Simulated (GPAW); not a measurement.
# Screening of a field by 1T-SnSTe monolayer, part 2 of 3

Wanted: the out-of-plane polarisability of 1T-SnSTe monolayer.

GPAW 26.7.0; GPAW, PAW setups; layer in a repeated cell with vacuum, relaxation of atoms and in-plane cell (the session's first sound run).

So far, dipole along the normal (e·Å): step 2 (relaxation) -0.0719; step 3 (the slab's potential) -0.0507.

### 4. Field on

A uniform field along the normal polarises the slab; the atoms stay fixed, so this is the electronic response alone.

Contents of run.py:

```python
import json
import numpy as np
from ase import Atoms
from gpaw import GPAW, PW
from gpaw.external import ConstantElectricField

slab = Atoms(
    ['Te', 'Sn', 'S'],
    positions=[
        [1.94155, 1.12095, 8.00000],
        [-0.00000, 0.00000, 9.89546],
        [-0.00000, 2.24190, 11.31573]],
    cell=[[3.8831, -0.0, 0.0], [-1.94155, 3.36287, 0.0], [0.0, 0.0, 19.3157]],
    pbc=[True, True, False])

slab.calc = GPAW(mode=PW(400), xc='PBE', kpts={'size': (9, 9, 1), 'gamma': True},
                 occupations={'name': 'fermi-dirac', 'width': 0.05}, nbands='200%',
                 convergence={'density': 1e-05}, maxiter=200,
                 poissonsolver={'dipolelayer': 'xy'},
                 external=ConstantElectricField(-0.2, [0, 0, 1]),
                 symmetry={'tolerance': 1e-3}, txt='slab.txt')
result = {}
energy = slab.get_potential_energy()
fermi = slab.calc.get_fermi_level()
v = slab.calc.get_electrostatic_potential().mean((0, 1)) - fermi
n = slab.calc.get_pseudo_density().mean((0, 1))
L = slab.cell[2, 2]
z = np.arange(len(v)) * L / len(v)
low, high = slab.positions[:, 2].min(), slab.positions[:, 2].max()
below, above = np.interp([low - 5.8, high + 5.8], z, v)
slopes = [np.interp(x, z, np.gradient(v, z)) for x in (low - 5.8, high + 5.8)]
eps = np.array([[slab.calc.get_eigenvalues(k, s) for k in range(len(slab.calc.get_ibz_k_points()))]
                for s in range(slab.calc.get_number_of_spins())]) - fermi
top, bottom = eps[eps < 0].max(), eps[eps > 0].min()
dipole = slab.get_dipole_moment()[2]
print(f'energy {energy:.4f} eV, Fermi level {fermi:.4f} eV, dipole {dipole:.5f} e A')
print(f'potential 5.8 A off the faces, from the Fermi level: lower {below:.4f} eV, upper {above:.4f} eV')
print(f'slope of the potential there: lower {slopes[0]:.5f}, upper {slopes[1]:.5f} eV/A')
print(f'nearest levels on the mesh: {top:.4f} and {bottom:.4f} eV')
print('magnetic moment', round(slab.get_magnetic_moment(), 3))
result.update(energy=energy, fermi=fermi, dipole=dipole, below=below, above=above, slopes=slopes, edges=[top, bottom],
              z=z.tolist(), v=v.tolist(), n=n.tolist(), positions=slab.positions.tolist(),
              forces=slab.get_forces(apply_constraint=False).tolist(), moments=slab.get_magnetic_moments().tolist())
json.dump(result, open('result.json', 'w'))
```

Started as:

```bash
$ OMP_NUM_THREADS=1 OPENBLAS_NUM_THREADS=1 python run.py
```

The job ended after 86 s (1 thread of Arm Neoverse V1, shared host; peak memory 0.31 GiB).

This step gave:

```
dipole along the normal                                         : -0.1301 e·Å
levels nearest the Fermi level on the mesh                      : -0.2316, 0.04118 eV from the Fermi level
potential below the slab, the applied field's own ramp left out : 4.218 eV from the Fermi level
potential above the slab, the applied field's own ramp left out : 6.021 eV from the Fermi level
```

Electrostatic potential energy of an electron (without an applied field's), less the Fermi level, planar mean against z:

```
z (Å)  electrostatic potential energy of an electron (without an applied field's), less the Fermi level, planar mean (eV)
  0.0                                                                                                                5.12
  0.5                                                                                                                4.22
  1.0                                                                                                                4.22
  1.5                                                                                                                4.22
  2.0                                                                                                                4.22
  2.5                                                                                                                4.22
  3.0                                                                                                                4.22
  3.5                                                                                                                4.22
  4.0                                                                                                                4.22
  4.5                                                                                                                4.22
  5.0                                                                                                                4.21
  5.5                                                                                                                4.17
  6.0                                                                                                                4.03
  6.5                                                                                                                3.43
  7.0                                                                                                                1.02
  7.5                                                                                                               -7.09
  8.0                                                                                                               -16.6
  8.5                                                                                                               -7.95
  9.0                                                                                                               -2.87
  9.5                                                                                                               -9.17
 10.0                                                                                                               -14.0
 10.5                                                                                                               -6.21
 11.0                                                                                                               -7.93
 11.5                                                                                                               -8.88
 12.0                                                                                                                1.71
 12.5                                                                                                                5.06
 13.0                                                                                                                5.81
 13.5                                                                                                                5.97
 14.0                                                                                                                6.01
 14.5                                                                                                                6.02
 15.0                                                                                                                6.02
 15.5                                                                                                                6.02
 16.0                                                                                                                6.02
 16.5                                                                                                                6.02
 17.0                                                                                                                6.02
 17.5                                                                                                                6.02
 18.0                                                                                                                6.02
 18.5                                                                                                                6.02
 19.0                                                                                                                5.86
```

The dipole is now -0.130 e Å, against -0.051 in the run without a field.

### 5. In a field

Changes to run.py since step 4:

```diff
@@ -19,3 +19,3 @@
                  poissonsolver={'dipolelayer': 'xy'},
-                 external=ConstantElectricField(-0.2, [0, 0, 1]),
+                 external=ConstantElectricField(-0.1, [0, 0, 1]),
                  symmetry={'tolerance': 1e-3}, txt='slab.txt')
```

Elapsed: 86 s, on 1 thread; peak memory 0.31 GiB.

Numbers from this step:

| Quantity | Value |
| --- | --- |
| dipole along the normal | -0.09022 e·Å |
| levels nearest the Fermi level on the mesh | -0.2273, 0.04038 eV from the Fermi level |
| potential below the slab, the applied field's own ramp left out | 4.516 eV from the Fermi level |
| potential above the slab, the applied field's own ramp left out | 5.766 eV from the Fermi level |

The electrostatic potential energy of an electron (without an applied field's), less the Fermi level, planar mean by z:

```
z (Å)  electrostatic potential energy of an electron (without an applied field's), less the Fermi level, planar mean (eV)
  0.0                                                                                                                5.14
  0.5                                                                                                                4.52
  1.0                                                                                                                4.52
  1.5                                                                                                                4.52
  2.0                                                                                                                4.52
  2.5                                                                                                                4.52
  3.0                                                                                                                4.52
  3.5                                                                                                                4.52
  4.0                                                                                                                4.52
  4.5                                                                                                                4.51
  5.0                                                                                                                4.50
  5.5                                                                                                                4.47
  6.0                                                                                                                4.32
  6.5                                                                                                                3.71
  7.0                                                                                                                1.27
  7.5                                                                                                               -6.87
  8.0                                                                                                               -16.4
  8.5                                                                                                               -7.83
  9.0                                                                                                               -2.81
  9.5                                                                                                               -9.15
 10.0                                                                                                               -14.0
 10.5                                                                                                               -6.28
 11.0                                                                                                               -8.06
 11.5                                                                                                               -9.05
 12.0                                                                                                                1.50
 12.5                                                                                                                4.82
 13.0                                                                                                                5.56
 13.5                                                                                                                5.72
 14.0                                                                                                                5.76
 14.5                                                                                                                5.76
 15.0                                                                                                                5.77
 15.5                                                                                                                5.77
 16.0                                                                                                                5.77
 16.5                                                                                                                5.77
 17.0                                                                                                                5.77
 17.5                                                                                                                5.77
 18.0                                                                                                                5.77
 18.5                                                                                                                5.77
 19.0                                                                                                                5.65
```

The dipole is now -0.0902 e Å, against -0.051 in the run without a field.

### 6. In a field

Changes to run.py since step 5:

```diff
@@ -19,3 +19,3 @@
                  poissonsolver={'dipolelayer': 'xy'},
-                 external=ConstantElectricField(-0.1, [0, 0, 1]),
+                 external=ConstantElectricField(-0.05, [0, 0, 1]),
                  symmetry={'tolerance': 1e-3}, txt='slab.txt')
```

Wall time 86 s (1 thread); peak memory 0.31 GiB.

The electrostatic potential energy of an electron (without an applied field's), less the Fermi level, planar mean by z:

z (Å), electrostatic potential energy of an electron (without an applied field's), less the Fermi level, planar mean (eV) and a bar from the least value:
```
      0.0        5.2 #############################
      0.5        4.7 #############################
      1.0        4.7 #############################
      1.5        4.7 #############################
      2.0        4.7 #############################
      2.5        4.7 #############################
      3.0        4.7 #############################
      3.5        4.7 #############################
      4.0        4.7 #############################
      4.5        4.7 #############################
      5.0        4.7 #############################
      5.5        4.6 #############################
      6.0        4.5 ############################
      6.5        3.8 ############################
      7.0        1.4 ########################
      7.5       -6.8 #############
      8.0      -16.3 
      8.5       -7.8 ############
      9.0       -2.8 ###################
      9.5       -9.1 ##########
     10.0      -14.0 ###
     10.5       -6.3 ##############
     11.0       -8.1 ###########
     11.5       -9.1 ##########
     12.0        1.4 ########################
     12.5        4.7 #############################
     13.0        5.4 ##############################
     13.5        5.6 ##############################
     14.0        5.6 ##############################
     14.5        5.6 ##############################
     15.0        5.6 ##############################
     15.5        5.6 ##############################
     16.0        5.6 ##############################
     16.5        5.6 ##############################
     17.0        5.6 ##############################
     17.5        5.6 ##############################
     18.0        5.6 ##############################
     18.5        5.6 ##############################
     19.0        5.6 ##############################
```

### 7. In a field

Changes to run.py since step 6:

```diff
@@ -19,3 +19,3 @@
                  poissonsolver={'dipolelayer': 'xy'},
-                 external=ConstantElectricField(-0.05, [0, 0, 1]),
+                 external=ConstantElectricField(0.05, [0, 0, 1]),
                  symmetry={'tolerance': 1e-3}, txt='slab.txt')
```

Wall time 87 s (1 thread); peak memory 0.31 GiB.

### 8. Field on

Changes to run.py since step 7:

```diff
@@ -19,3 +19,3 @@
                  poissonsolver={'dipolelayer': 'xy'},
-                 external=ConstantElectricField(0.05, [0, 0, 1]),
+                 external=ConstantElectricField(0.1, [0, 0, 1]),
                  symmetry={'tolerance': 1e-3}, txt='slab.txt')
```

Run time: 88 s. Hardware: 1 thread; peak memory 0.31 GiB.

The dipole is now -0.0104 e Å, against -0.051 in the run without a field.

### 9. Field on

Changes to run.py since step 8:

```diff
@@ -19,3 +19,3 @@
                  poissonsolver={'dipolelayer': 'xy'},
-                 external=ConstantElectricField(0.1, [0, 0, 1]),
+                 external=ConstantElectricField(0.2, [0, 0, 1]),
                  symmetry={'tolerance': 1e-3}, txt='slab.txt')
```

Elapsed: 88 s, on 1 thread; peak memory 0.31 GiB.

The electrostatic potential energy of an electron (without an applied field's), less the Fermi level, planar mean by z:

```
z (Å)  electrostatic potential energy of an electron (without an applied field's), less the Fermi level, planar mean (eV)
    0                                                                                                                5.21
    1                                                                                                                5.42
    2                                                                                                                5.42
    3                                                                                                                5.42
    4                                                                                                                5.42
    5                                                                                                                5.40
    6                                                                                                                5.20
    7                                                                                                                2.02
    8                                                                                                               -15.9
    9                                                                                                               -2.61
   10                                                                                                               -14.1
   11                                                                                                               -8.43
   12                                                                                                               0.877
   13                                                                                                                4.83
   14                                                                                                                5.00
   15                                                                                                                5.01
   16                                                                                                                5.01
   17                                                                                                                5.01
   18                                                                                                                5.01
   19                                                                                                                5.05
```

The dipole is now 0.0295 e Å, against -0.051 in the run without a field.

(Continued in part 3 of 3.)

[Logs are printed without paths, hosts, clocks, repeated set-up lines and the standing remarks that a program may print on its own settings, such as how far it seeks lower states.]

[Hosts, paths, dates, database ids (printed as entryN), source tags and the programs' standing remarks are cut or masked in the printed files.]
